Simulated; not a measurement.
Convergence of a linear-scaling basis for twisted 2H-MoSe2/1T-TaS2 bilayer, 21.79° (42 atoms). The cell holds 42 atoms: 7 Mo, 14 Se, 7 Ta and 14 S. Its edges and angles: a = 8.797 Å, b = 8.797 Å, c = 21.570 Å, α = 90.0°, β = 90.0°, γ = 120.0°. It derives from MoSe2 and TaS2. 2H-MoSe2 (a = 3.29 A) under 1T-TaS2 (a = 3.36 A), bilayer, commensurate cell of 7 unit cells a layer, twist 21.79 deg, both strained to the mean lattice constant; facing atoms 3.17 A apart; 12 A of vacuum; flat layers, displaced by a Gaussian of 0.01 A. Regions: layer 1, 21 atoms (7 Mo and 14 Se); layer 2, 21 atoms (7 Ta and 14 S). Vacuum lies along c. The calculation used Kohn-Sham DFT, PBE+D3(BJ), PAW (set soft_2), plane waves (and 2 further levels or steps), with cutoff 420 eV, 2×2×1 k-mesh, Gaussian occupations, smearing width 0.05 eV in one of its runs. The free energy per atom is -4606.2950 eV/atom. The r.m.s. force component is 0.2134 eV/Å and the wall time of the 5 DFT runs is 22 min. It took 5 runs, 22 min in all on 4 threads of Intel Xeon 6975P-C (Granite Rapids), shared host (the runs of this entry). Against plane waves at 420 eV, the forces differ by 0.84 meV/Å (0.39 %) with support functions medium. At 42 atoms the fastest of the runs at a preset level, support functions medium, takes roughly 7.2 times the time of plane waves (whose run also made extra analyses, so the like-for-like ratio is larger), in 19 SCF cycles against 20. This run has no spin polarisation although its electron count is odd. The program's warnings: xc potential rough in thin density. 12 levels are partly filled, by over 2 % (on the run's k-points): no clear gap opens at this level. Levels of broken or missing bonds inside a gap of the host would look the same. The geometry was built by rule, was displaced at random and isn't relaxed at this level: its force components are 0.21 eV/Å r.m.s. Beside vacuum, support functions can miss their usual error bounds without a warning. The levels lack spin–orbit coupling, which is large for the heavy elements here.

[Hosts, paths, dates, database ids (printed as entryN), source tags and the programs' standing remarks are cut or masked in the printed files.]
